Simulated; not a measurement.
# InAs monolayer: optical mode 1 A1 to A' against strain, fitted and tested on a withheld row

System: InAs monolayer, 1 In and 1 As in the cell. From the study “InAs monolayer: modes against uniaxial strain along a, the zigzag direction, with the width clamped”.

Method: DFT PBE, scalar-relativistic, plane waves, PAW; PAW set soft_1. Settings shared by all rows: cutoff 420 eV, 9×9×1 k-mesh. The width is clamped, so the contraction across the strain that a free sheet shows is left out. These are harmonic frequencies at zero temperature: anharmonic shifts, linewidths and thermal expansion are left out. The starting cell was built on a prototype and not taken from a measurement. Only the zone centre was solved, so an instability at another wavevector cannot show here. In a sheet the LO-TO splitting vanishes at the zone centre, so no such term is missing here.

Optical modes are counted from below at rest and tracked from member to member by their patterns, and modes that stay within 0.3 cm⁻¹ of each other stand once; the cell is clamped and the atoms are relaxed.

Computed values, one withheld:

```csv
strain (%),optical mode 1 A1 to A' (cm⁻¹)
-3,125.69
-2,123.63
-1,?
0,120.00
1,118.39
2,116.97
3,115.72
4,114.63
5,113.65
```

Q: Choose a law, fit it, and give the withheld optical mode 1 A1 to A' (strain = -1 %).

**Law.** A mode that keeps its pattern shifts smoothly with strain, linearly at first; a cubic holds the slope and its change. In symbols, ω = c0 + c1 x + c2 x² + c3 x³, x in %, with optical mode 1 A1 to A' in cm⁻¹.

**Fit.** Least squares on 8 rows gives c0 = 119.985, c1 = -1.6608, c2 = 0.080069 and c3 = -1.8054e-4.

```csv
strain (%),computed,fit,computed − fit
-3,125.69,125.693,-0.003
-2,123.63,123.628,0.002
0,120.00,119.985,0.015
1,118.39,118.404,-0.014
2,116.97,116.982,-0.012
3,115.72,115.718,0.002
4,114.63,114.611,0.019
5,113.65,113.660,-0.010
```

At zero strain the mode shifts by -1.66 cm⁻¹, or -1.38 %, for each percent of strain.

**Prediction.** At strain = -1 % the law predicts 121.726 cm⁻¹. The computed value is 121.72 cm⁻¹, within one unit of its last digit of the prediction. The row lies between fitted rows, so this is an interpolation. The miss is of the size of the rounding of the printed values.

Wall times in the study that this comes from, which may hold more runs than are used here (PBE, InAs, 2 atoms, k-mesh 9×9×1, cutoff 420 eV), all on 8 threads of Intel Xeon Platinum 8581C at 2.30GHz (Emerald Rapids), shared host:

| run | runs | wall time |
| --- | --- | --- |
| cell relaxation | 2 | 4.1 to 4.3 s each |
| DFPT phonons | 9 | 11 to 13 s each |
| relaxation of atoms | 8 | 5.9 to 6.5 s each |

[Logs are printed without paths, hosts, clocks, repeated set-up lines and the standing remarks that a program may print on its own settings, such as how far it seeks lower states.]

[Hosts, paths, dates, database ids (printed as entryN), source tags and the programs' standing remarks are cut or masked in the printed files.]
